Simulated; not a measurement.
# GaN/AlN: short-period superlattices, part 3 of 6

How do the layer thicknesses change the gap of GaN/AlN? The crystals are GaN wurtzite(0001) and AlN wurtzite(0001), on a common net of side 3.175 Å (-1.4 % and +1.4 % against typed lattice constants near PBE's). Layer spacings come from each crystal relaxed along the normal on that net, and the joins take bond lengths estimated from both crystals. The stacks are then relaxed. The first steps treat the bulk crystals alone. PBEsol has lattice constants of its own, so the true strain differs.

PBEsol DFT, plane waves, PAW files (the session's first sound run).

So far, gap on the k-mesh (eV): step 3 (the bulk crystal and its band edges, strain -0.014, crystal GaN wurtzite(0001)) 1.89; step 5 (the bulk crystal and its band edges, strain 0.0144, crystal AlN wurtzite(0001)) 3.70.

## (6) Relaxation, stack GaN 16 / AlN 16, atomic layers of each crystal 16×16

System of this step: GaN (16) / AlN (16). The cell holds 32 atoms: 16 N, 8 Ga and 8 Al. Its edges and angles: a = 3.175 Å, b = 3.175 Å, c = 40.448 Å, α = 90.0°, β = 90.0°, γ = 120.0°. Regions: 0: GaN, 16 atoms (8 N and 8 Ga); 1: AlN, 16 atoms (8 N and 8 Al). The structure's axis is c.

The stack is relaxed at a fixed cell, since the spacings at the joins were only estimated. The total length stays as laid.

The input, input.yaml:

```yaml
crystal:
  lattice:
    - [3.175, 0.0, 0.0]
    - [-1.5875, 2.749630657, 0.0]
    - [0.0, 0.0, 40.4476726476]
  atoms:
    - { symbol: "N", position: [0.3333333333, 0.6666666667, 0.0] }
    - { symbol: Ga, position: [0.6666666667, 0.3333333333, 0.0159125809] }
    - { symbol: "N", position: [0.6666666667, 0.3333333333, 0.0641719441] }
    - { symbol: Ga, position: [0.3333333333, 0.6666666667, 0.080084525] }
    - { symbol: "N", position: [0.3333333333, 0.6666666667, 0.1283438881] }
    - { symbol: Ga, position: [0.6666666667, 0.3333333333, 0.144256469] }
    - { symbol: "N", position: [0.6666666667, 0.3333333333, 0.1925158322] }
    - { symbol: Ga, position: [0.3333333333, 0.6666666667, 0.2084284131] }
    - { symbol: "N", position: [0.3333333333, 0.6666666667, 0.2566877763] }
    - { symbol: Ga, position: [0.6666666667, 0.3333333333, 0.2726003572] }
    - { symbol: "N", position: [0.6666666667, 0.3333333333, 0.3208597203] }
    - { symbol: Ga, position: [0.3333333333, 0.6666666667, 0.3367723012] }
    - { symbol: "N", position: [0.3333333333, 0.6666666667, 0.3850316644] }
    - { symbol: Ga, position: [0.6666666667, 0.3333333333, 0.4009442453] }
    - { symbol: "N", position: [0.6666666667, 0.3333333333, 0.4492036085] }
    - { symbol: Ga, position: [0.3333333333, 0.6666666667, 0.4651161894] }
    - { symbol: "N", position: [0.3333333333, 0.6666666667, 0.5129702437] }
    - { symbol: Al, position: [0.6666666667, 0.3333333333, 0.5265967871] }
    - { symbol: "N", position: [0.6666666667, 0.3333333333, 0.5737982996] }
    - { symbol: Al, position: [0.3333333333, 0.6666666667, 0.5874248431] }
    - { symbol: "N", position: [0.3333333333, 0.6666666667, 0.6346263556] }
    - { symbol: Al, position: [0.6666666667, 0.3333333333, 0.648252899] }
    - { symbol: "N", position: [0.6666666667, 0.3333333333, 0.6954544115] }
    - { symbol: Al, position: [0.3333333333, 0.6666666667, 0.7090809549] }
    - { symbol: "N", position: [0.3333333333, 0.6666666667, 0.7562824674] }
    - { symbol: Al, position: [0.6666666667, 0.3333333333, 0.7699090109] }
    - { symbol: "N", position: [0.6666666667, 0.3333333333, 0.8171105234] }
    - { symbol: Al, position: [0.3333333333, 0.6666666667, 0.8307370668] }
    - { symbol: "N", position: [0.3333333333, 0.6666666667, 0.8779385793] }
    - { symbol: Al, position: [0.6666666667, 0.3333333333, 0.8915651227] }
    - { symbol: "N", position: [0.6666666667, 0.3333333333, 0.9387666352] }
    - { symbol: Al, position: [0.3333333333, 0.6666666667, 0.9523931787] }
kpoints:
  mp_grid: { grid: [12, 12, 2] }
scf:
  occupations: { method: fixed }
  max_iter: 120
hamiltonian:
  xc: pbesol
output:
  eigenvalues: false
  forces: true
relax:
  f_tol: 0.02
  max_steps: 40
```

Command:

```sh
dft run input.yaml --threads 4 --pin off --max-ram 10240MiB --backend cpu --events-out ev --progress --plain --runs-dir out
```

Numbers of over 12 decimals in the logs are rounded to 6 here.

The log of the run:

```text
settings of this run that can trade accuracy for cost: output.eigenvalues: false. Do not mix this run's numbers with those of runs without the same settings; the input reference describes each key
[...]
Crystal: 32 atoms, lattice volume = 353.111 Å³
Basis set: ecut = 420 eV, 6903 PW (Γ), exchange–correlation on 48×48×576 points (8 copies of the dense FFT grid, shifted against one another)
Bands: 136, of which v1, the nominal top of the filled ones, is band 104 counted from 1 (103 counted from 0)
Symmetry: 6 space group operations
[...]
k-points: 38 of 288 (time reversal used)
[...]
SCF iter   1: F=—  HF=-40230.333603 eV  |F-HF|=—  |Δ(HF+E_count)|=         —  Δρ=1.15e-2  dr2=5.56e-1  ethr=1.77e-3  ⟨swp⟩=4.9  Hψ=16890  notcnv=0  defer=1116
[...]
SCF iter   6: F=-40230.178140 eV  HF=-40230.178139 eV  |F-HF|=1.38e-6  |Δ(HF+E_count)|=   3.37e-5  Δρ=3.53e-5  dr2=3.24e-6  ethr=4.81e-9  ⟨swp⟩=3.0  Hψ=17971  notcnv=0
SCF 1 converged in 6 iterations: F = -40230.178140 eV  dr2 = 3.24e-6
[...]
relax step   1: F+E_penalty+E_count = -40230.17814020 eV  Δ(F+E_penalty+E_count) = +0.000e0 eV  max|allowed force component| = 5.631e-1 eV/Å  Δτ_max = 0.0000 Å  (6 SCF iters, dr2 threshold 1.00e-5 eV, accepted)
[...]
SCF iter   5: F=-40230.212261 eV  HF=-40230.212267 eV  |F-HF|=6.18e-6  |Δ(HF+E_count)|=   2.90e-5  Δρ=4.35e-5  dr2=4.95e-6  ethr=9.53e-9  ⟨swp⟩=3.0  Hψ=18701  notcnv=0
SCF 2 converged in 5 iterations: F = -40230.212261 eV  dr2 = 4.95e-6
relax step   2: F+E_penalty+E_count = -40230.21226131 eV  Δ(F+E_penalty+E_count) = -3.412e-2 eV  max|allowed force component| = 2.274e-1 eV/Å  Δτ_max = 0.0365 Å  (5 SCF iters, dr2 threshold 1.98e-5 eV, accepted)
SCF iter   1: F=—  HF=-40230.220783 eV  |F-HF|=—  |Δ(HF+E_count)|=         —  Δρ=1.54e-3  dr2=6.57e-3  ethr=1.87e-5  ⟨swp⟩=3.3  Hψ=10115  notcnv=0  defer=950
[...]
SCF iter   5: F=-40230.219115 eV  HF=-40230.219117 eV  |F-HF|=2.19e-6  |Δ(HF+E_count)|=   4.77e-6  Δρ=2.69e-5  dr2=2.68e-6  ethr=1.55e-9  ⟨swp⟩=2.7  Hψ=17701  notcnv=0
SCF 3 converged in 5 iterations: F = -40230.219115 eV  dr2 = 2.68e-6
relax step   3: F+E_penalty+E_count = -40230.21911520 eV  Δ(F+E_penalty+E_count) = -6.854e-3 eV  max|allowed force component| = 1.127e-2 eV/Å  Δτ_max = 0.0116 Å  (5 SCF iters, dr2 threshold 3.23e-6 eV, accepted)
[...]
SCF iter   4: F=-40230.219117 eV  HF=-40230.219117 eV  |F-HF|=2.92e-8  |Δ(HF+E_count)|=   1.47e-8  Δρ=2.59e-6  dr2=2.27e-8  ethr=4.81e-11  ⟨swp⟩=4.0  Hψ=16458  notcnv=0
SCF 4 converged in 4 iterations: F = -40230.219117 eV  dr2 = 2.27e-8
relax step   4: F+E_penalty+E_count = -40230.21911671 eV  Δ(F+E_penalty+E_count) = -1.503e-6 eV  max|allowed force component| = 1.159e-2 eV/Å  Δτ_max = 0.0000 Å  (4 SCF iters, accepted)
SCF converged after 4 iterations
Free energy (F): -40230.219117 eV
[...]
Internal energy: -40230.219117 eV  (E = F + TS)
E sigma→0 (E₀):  -40230.219117 eV
Fermi energy:    8.792617 eV
[...]
--- Forces (eV/Å), atoms counted from 1 ---
  atom   1  N      0.00000000    -0.00000000    -0.00882268
  atom   2  Ga     0.00000000     0.00000000     0.01074555
  atom   3  N      0.00000000     0.00000000    -0.00345302
  atom   4  Ga     0.00000000    -0.00000000    -0.00211345
  atom   5  N      0.00000000    -0.00000000    -0.00175627
  atom   6  Ga     0.00000000     0.00000000    -0.00089161
  atom   7  N     -0.00000000     0.00000000    -0.00122603
  atom   8  Ga     0.00000000    -0.00000000     0.00036118
  atom   9  N      0.00000000    -0.00000000    -0.00047582
  atom  10  Ga     0.00000000     0.00000000     0.00130235
  atom  11  N      0.00000000     0.00000000     0.00056204
  atom  12  Ga    -0.00000000    -0.00000000     0.00143741
  atom  13  N     -0.00000000    -0.00000000     0.00057300
  atom  14  Ga    -0.00000000     0.00000000    -0.00093728
  atom  15  N      0.00000000     0.00000000     0.00427466
  atom  16  Ga     0.00000000    -0.00000000    -0.00861005
  atom  17  N     -0.00000000    -0.00000000     0.01158867
  atom  18  Al     0.00000000     0.00000000    -0.00002331
  atom  19  N      0.00000000     0.00000000    -0.00319595
  atom  20  Al    -0.00000000    -0.00000000     0.00787331
  atom  21  N      0.00000000     0.00000000    -0.00427574
  atom  22  Al     0.00000000     0.00000000     0.00618016
  atom  23  N     -0.00000000    -0.00000000    -0.00432338
  atom  24  Al     0.00000000    -0.00000000     0.00523791
  atom  25  N      0.00000000     0.00000000    -0.00504688
  atom  26  Al     0.00000000     0.00000000     0.00495543
  atom  27  N      0.00000000    -0.00000000    -0.00651032
  atom  28  Al    -0.00000000    -0.00000000     0.00542655
  atom  29  N      0.00000000     0.00000000    -0.00791702
  atom  30  Al    -0.00000000     0.00000000     0.00687479
  atom  31  N     -0.00000000    -0.00000000    -0.00904458
  atom  32  Al    -0.00000000    -0.00000000     0.00117452
  max |Σ_I F_I| component: 5.58e-5 eV/Å
--- Relaxed structure (4 steps of the walk, 4 accepted, 0 SCFs on fresh bases) ---
  F+E_penalty+E_count = -40230.21911671 eV   max|allowed force component| = 1.159e-2 eV/Å
  atoms:
    - { symbol: N, position: [0.333333, 0.666667, 0.000302681] }
    - { symbol: Ga, position: [0.666667, 0.333333, 0.016043] }
    - { symbol: N, position: [0.666667, 0.333333, 0.064529] }
    - { symbol: Ga, position: [0.333333, 0.666667, 0.080041] }
    - { symbol: N, position: [0.333333, 0.666667, 0.128537] }
    - { symbol: Ga, position: [0.666667, 0.333333, 0.144050] }
    - { symbol: N, position: [0.666667, 0.333333, 0.192543] }
    - { symbol: Ga, position: [0.333333, 0.666667, 0.208052] }
    - { symbol: N, position: [0.333333, 0.666667, 0.256543] }
    - { symbol: Ga, position: [0.666667, 0.333333, 0.272052] }
    - { symbol: N, position: [0.666667, 0.333333, 0.320544] }
    - { symbol: Ga, position: [0.333333, 0.666667, 0.336056] }
    - { symbol: N, position: [0.333333, 0.666667, 0.384553] }
    - { symbol: Ga, position: [0.666667, 0.333333, 0.400061] }
    - { symbol: N, position: [0.666667, 0.333333, 0.448553] }
    - { symbol: Ga, position: [0.333333, 0.666667, 0.464150] }
    - { symbol: N, position: [0.333333, 0.666667, 0.512730] }
    - { symbol: Al, position: [0.666667, 0.333333, 0.526554] }
    - { symbol: N, position: [0.666667, 0.333333, 0.573508] }
    - { symbol: Al, position: [0.333333, 0.666667, 0.587544] }
    - { symbol: N, position: [0.333333, 0.666667, 0.634473] }
    - { symbol: Al, position: [0.666667, 0.333333, 0.648506] }
    - { symbol: N, position: [0.666667, 0.333333, 0.695438] }
    - { symbol: Al, position: [0.333333, 0.666667, 0.709476] }
    - { symbol: N, position: [0.333333, 0.666667, 0.756409] }
    - { symbol: Al, position: [0.666667, 0.333333, 0.770447] }
    - { symbol: N, position: [0.666667, 0.333333, 0.817380] }
    - { symbol: Al, position: [0.333333, 0.666667, 0.831416] }
    - { symbol: N, position: [0.333333, 0.666667, 0.878347] }
    - { symbol: Al, position: [0.666667, 0.333333, 0.892381] }
    - { symbol: N, position: [0.666667, 0.333333, 0.939313] }
    - { symbol: Al, position: [0.333333, 0.666667, 0.953303] }
[...]
```

Run time: 2.5 min. Hardware: 4 threads of Arm Neoverse V1, shared host; peak memory 1.9 GiB; 10 min of CPU time.

Relaxation path:

```
step  energy less that of the first step (eV)  largest force component (eV/Å)
   1                                   0.0000                          0.5631
   2                                  -0.0341                          0.2274
   3                                  -0.0410                          0.0113
   4                                  -0.0410                          0.0116
```

Forces are held to the 6 operations that the run works with; a distortion that breaks them can't arise in this run.

The atoms that moved most (Å):

```
atom     dx     dy      dz  length
Ga16  0.000  0.000  -0.039   0.039
Al32  0.000  0.000   0.037   0.037
Ga14  0.000  0.000  -0.036   0.036
Al30  0.000  0.000   0.033   0.033
Ga12  0.000  0.000  -0.029   0.029
Al28  0.000  0.000   0.027   0.027
 N15  0.000  0.000  -0.026   0.026
Ga10  0.000  0.000  -0.022   0.022
```

The relaxed structure:

```xyz
32
Lattice="3.1750 0.0000 0.0000 -1.5875 2.7496 0.0000 0.0000 0.0000 40.4477" Properties=species:S:1:pos:R:3 pbc="T T T"
N     0.0000    1.8331    0.0122
Ga    1.5875    0.9165    0.6489
N     1.5875    0.9165    2.6101
Ga    0.0000    1.8331    3.2375
N     0.0000    1.8331    5.1990
Ga    1.5875    0.9165    5.8265
N     1.5875    0.9165    7.7879
Ga    0.0000    1.8331    8.4152
N     0.0000    1.8331   10.3766
Ga    1.5875    0.9165   11.0039
N     1.5875    0.9165   12.9653
Ga    0.0000    1.8331   13.5927
N     0.0000    1.8331   15.5543
Ga    1.5875    0.9165   16.1815
N     1.5875    0.9165   18.1429
Ga    0.0000    1.8331   18.7738
N     0.0000    1.8331   20.7387
Al    1.5875    0.9165   21.2979
N     1.5875    0.9165   23.1971
Al    0.0000    1.8331   23.7648
N     0.0000    1.8331   25.6630
Al    1.5875    0.9165   26.2306
N     1.5875    0.9165   28.1289
Al    0.0000    1.8331   28.6967
N     0.0000    1.8331   30.5950
Al    1.5875    0.9165   31.1628
N     1.5875    0.9165   33.0611
Al    0.0000    1.8331   33.6288
N     0.0000    1.8331   35.5271
Al    1.5875    0.9165   36.0947
N     1.5875    0.9165   37.9930
Al    0.0000    1.8331   38.5589
```

This step gave:

* free energy: -40230.2191 eV
* Fermi energy: 8.793 eV

The largest force component on a free atom ends at 0.012 eV/Å.

## (7) Band edges of the superlattice, atomic layers of each crystal 16×16

The band edges of this cell are searched, off the mesh as well. The next step's energy window follows from its gap.

The input, input.yaml:

```yaml
crystal:
  lattice:
    - [3.175, 0.0, 0.0]
    - [-1.5875, 2.749630657, 0.0]
    - [0.0, 0.0, 40.4476726476]
  atoms:
    - { symbol: "N", position: [0.3333333333, 0.6666666667, 0.0003026807] }
    - { symbol: Ga, position: [0.6666666667, 0.3333333333, 0.0160434534] }
    - { symbol: "N", position: [0.6666666667, 0.3333333333, 0.0645294187] }
    - { symbol: Ga, position: [0.3333333333, 0.6666666667, 0.080041215] }
    - { symbol: "N", position: [0.3333333333, 0.6666666667, 0.1285373705] }
    - { symbol: Ga, position: [0.6666666667, 0.3333333333, 0.1440504239] }
    - { symbol: "N", position: [0.6666666667, 0.3333333333, 0.1925426726] }
    - { symbol: Ga, position: [0.3333333333, 0.6666666667, 0.2080518679] }
    - { symbol: "N", position: [0.3333333333, 0.6666666667, 0.2565428657] }
    - { symbol: Ga, position: [0.6666666667, 0.3333333333, 0.272051722] }
    - { symbol: "N", position: [0.6666666667, 0.3333333333, 0.3205443375] }
    - { symbol: Ga, position: [0.3333333333, 0.6666666667, 0.3360558587] }
    - { symbol: "N", position: [0.3333333333, 0.6666666667, 0.3845525617] }
    - { symbol: Ga, position: [0.6666666667, 0.3333333333, 0.4000607393] }
    - { symbol: "N", position: [0.6666666667, 0.3333333333, 0.4485529394] }
    - { symbol: Ga, position: [0.3333333333, 0.6666666667, 0.4641498089] }
    - { symbol: "N", position: [0.3333333333, 0.6666666667, 0.5127297695] }
    - { symbol: Al, position: [0.6666666667, 0.3333333333, 0.5265539763] }
    - { symbol: "N", position: [0.6666666667, 0.3333333333, 0.5735080851] }
    - { symbol: Al, position: [0.3333333333, 0.6666666667, 0.587543783] }
    - { symbol: "N", position: [0.3333333333, 0.6666666667, 0.6344730256] }
    - { symbol: Al, position: [0.6666666667, 0.3333333333, 0.6485062631] }
    - { symbol: "N", position: [0.6666666667, 0.3333333333, 0.6954382578] }
    - { symbol: Al, position: [0.3333333333, 0.6666666667, 0.7094760315] }
    - { symbol: "N", position: [0.3333333333, 0.6666666667, 0.7564091576] }
    - { symbol: Al, position: [0.6666666667, 0.3333333333, 0.7704474037] }
    - { symbol: "N", position: [0.6666666667, 0.3333333333, 0.8173804672] }
    - { symbol: Al, position: [0.3333333333, 0.6666666667, 0.8314160246] }
    - { symbol: "N", position: [0.3333333333, 0.6666666667, 0.8783469193] }
    - { symbol: Al, position: [0.6666666667, 0.3333333333, 0.8923812185] }
    - { symbol: "N", position: [0.6666666667, 0.3333333333, 0.9393132765] }
    - { symbol: Al, position: [0.3333333333, 0.6666666667, 0.9533032989] }
kpoints:
  mp_grid: { grid: [12, 12, 2] }
  band_path: { path: [VBM, CBM], npoints: 24 }
scf:
  occupations: { method: fixed }
  max_iter: 120
hamiltonian:
  xc: pbesol
output:
  eigenvalues: true
  write_potential: true
  write_density: true
  volumetric_format: npy
  elf: true
```

The log of the run:

```text
[...]
Crystal: 32 atoms, lattice volume = 353.111 Å³
Basis set: ecut = 420 eV, 6903 PW (Γ)
Bands: 136, of which v1, the nominal top of the filled ones, is band 104 counted from 1 (103 counted from 0)
Symmetry: 6 space group operations
[...]
k-points: 38 of 288 (time reversal used)
[...]
SCF iter   1: F=—  HF=-40230.359567 eV  |F-HF|=—  |Δ(HF+E_count)|=         —  Δρ=1.15e-2  dr2=4.83e-1  ethr=1.77e-3  ⟨swp⟩=4.6  Hψ=17411  notcnv=0  defer=1111
[...]
SCF iter   8: F=-40230.219027 eV  HF=-40230.219027 eV  |F-HF|=5.71e-9  |Δ(HF+E_count)|=  7.35e-10  Δρ=2.72e-6  dr2=2.47e-8  ethr=4.81e-11  ⟨swp⟩=13.9  Hψ=27480  notcnv=0
SCF 1 converged in 8 iterations: F = -40230.219027 eV  dr2 = 2.47e-8
[...]
SCF converged after 8 iterations
Free energy (F): -40230.219027 eV
[...]
Internal energy: -40230.219027 eV  (E = F + TS)
E sigma→0 (E₀):  -40230.219027 eV
Fermi energy:    8.792645 eV
[...]
--- Band table (eV; the first three rows and the last of 38) ---
  k-point 0: bands = [... 100 lower, 8.5288, 8.5288, 8.7926, 8.7926, 10.6038, 11.2389, 11.7341, 12.1454, ... 28 higher]
  k-point 1: bands = [... 100 lower, 8.5288, 8.5288, 8.7926, 8.7926, 10.6070, 11.2247, 11.7950, 12.0145, ... 28 higher]
  k-point 2: bands = [... 100 lower, 8.4456, 8.4555, 8.5224, 8.7186, 11.0830, 11.6352, 12.1023, 12.4758, ... 28 higher]
  k-point 37: bands = [... 100 lower, 7.0531, 7.0635, 7.4273, 7.4665, 12.9959, 13.4364, 13.7477, 13.8922, ... 28 higher]
```

Wall time 4.7 min (4 threads); peak memory 2.5 GiB.

Numbers from this step:

| Item | Value |
| --- | --- |
| free energy | -40230.2190 eV |
| gap on the k-mesh | 1.811 eV |
| gap on path | 1.811 eV, by band count; negative where bands overlap |
| edge places on path | 0, 0.05825 1/A along the path |

The electronic bands at the labelled points (eV, zero at the Fermi level (highest filled level under fixed occupations); v1 is the highest filled band, c1 the lowest empty one):

```
  point     v4     v3    v2    v1    c1    c2    c3    c4
    VBM  -0.26  -0.26  0.00  0.00  1.81  2.43  2.99  3.24
halfway  -0.26  -0.26  0.00  0.00  1.81  2.44  2.96  3.30
    CBM  -0.26  -0.26  0.00  0.00  1.81  2.45  2.94  3.35
```

Valence density in the ca plane at fractional y = 0.333, with atoms of Ga and N and Al within 0.2 Å of it. It is the smooth field of the valence electrons, not physical close to the nuclei.

Values in e/Å³, 5 rows by 16 columns, each cell a mean:
```
 2  1  1  1  0  2  1  1  1  0  1  2  1  1  0  0
17  3  3  1  0 12  8  2  2  0  5 14  2  2  0  1
 2  1  1  1  0  2  1  1  1  0  1  2  1  1  0  0
 0  0  0  0  0  0  0  0  0  0  0  0  0  0  0  0
 0  0  0  0  0  0  0  0  0  0  0  0  0  0  0  0
```
Columns run along c (16.0 Å, from fractional 0.00 to 0.40 of the cell), rows up along a (3.2 Å). Atoms in or near the plane, at fractional coordinates: Ga at (0.02, 0.67), N at (0.06, 0.67), Ga at (0.14, 0.67), N at (0.19, 0.67), Ga at (0.27, 0.67), N at (0.32, 0.67).

Electrostatic potential energy in the ca plane at fractional y = 0.333, with atoms of Ga and N and Al within 0.2 Å of it. With pseudopotentials it is smooth inside the atoms' cores, unlike the true potential.

Ten even steps from '0' (-39 eV) to '9' (12 eV), each cell a mean:
```
76679988899999866689988999998666899888999997
55557831389998655568512799996555586115999975
55556700079998555567200599985555584003999965
55557841489998655578513799996555687226999975
86679998899999876789988999998766899888999997
99999999888999999999998789999999999987889999
99999998778999999999997779999999999987789999
99999999888999999999998889999999999988899999
```
Columns run along c (16.0 Å, from fractional 0.00 to 0.40 of the cell; values clipped at the 3rd and 97th percentile), rows up along a (3.2 Å). Atoms in or near the plane, at fractional coordinates: Ga at (0.02, 0.67), N at (0.06, 0.67), Ga at (0.14, 0.67), N at (0.19, 0.67), Ga at (0.27, 0.67), N at (0.32, 0.67).

ELF in the ca plane at fractional y = 0.333, with atoms of Ga and N and Al within 0.2 Å of it. It is the smooth field of the valence electrons, not physical close to the nuclei.

Ten even steps from '0' (0.04) to '9' (0.80), each cell a mean:
```
22222689862012322225899731023222147998410132
10013997984001200027978951012000269779720021
10004961695001100028814961012000169328720020
10013998984001200127989951012100269889720121
32222589852013332224788631123322137887410233
75310133321135764201233211256652102332212467
77410011221246775200011221367763000112212578
65310234321135653111343211246642112443211466
```
Columns run along c (16.0 Å, from fractional 0.00 to 0.40 of the cell), rows up along a (3.2 Å). Atoms in or near the plane, at fractional coordinates: Ga at (0.02, 0.67), N at (0.06, 0.67), Ga at (0.14, 0.67), N at (0.19, 0.67), Ga at (0.27, 0.67), N at (0.32, 0.67).

The searched edges give 1.81 eV, as on the mesh.

(Part 3 of 6 ends here.)

[Logs are printed without paths, hosts, clocks, repeated set-up lines and the standing remarks that a program may print on its own settings, such as how far it seeks lower states.]

[Hosts, paths, dates, database ids (printed as entryN), source tags and the programs' standing remarks are cut or masked in the printed files.]
